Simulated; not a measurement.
# Calculated records

## A hypothetical structure for AlZnGeH

It takes space group P3m1 (No. 156, trigonal). Conventional cell: a = 3.870 Å, b = 3.870 Å, c = 4.865 Å, α = 90.00°, β = 90.00°, γ = 120.00°. Ge has 3 Al at 2.52 Å and 3 Zn at 2.57 Å nearest. Nearest to Zn lie 3 H at 2.36 Å and 3 Ge at 2.57 Å. Nearest to Al lie 1 H at 1.66 Å and 3 Ge at 2.52 Å. H has 1 Al at 1.66 Å nearest. Farther neighbours are not listed.

| Quantity | Value |
| --- | --- |
| method | DFT, PBEsol, plane-wave PAW, files of the set soft_1, scalar-relativistic, no spin, cell and ions relaxed at zero pressure; PAW set soft_1 (and 1 further level or step) |
| program | unnamed code |
| settings of one run | cutoff 420 eV, 8×8×6 k-mesh, Fermi-Dirac occupations, smearing width 0.05 eV, PAW set soft 1 |
| cost | 2 runs, 24 s in all on 4 threads of Arm Neoverse V2, shared host (the runs of this entry) |
| notes | Bands cross the Fermi level, so it is a metal or semimetal at this level. |
| space group, relaxed | P3m1 |
| conventional cell | a = 3.870, b = 3.870, c = 4.865 Å; α = 90.0°, β = 90.0°, γ = 120.0° |
| volume per atom | 15.77 Å³ (guess 12.54) |

AlZnGeH relaxes to P3m1 with a = 3.870, b = 3.870 and c = 4.865 Å. The guessed volume was 20 % too small.

[Hosts, paths, dates, database ids (printed as entryN), source tags and the programs' standing remarks are cut or masked in the printed files.]
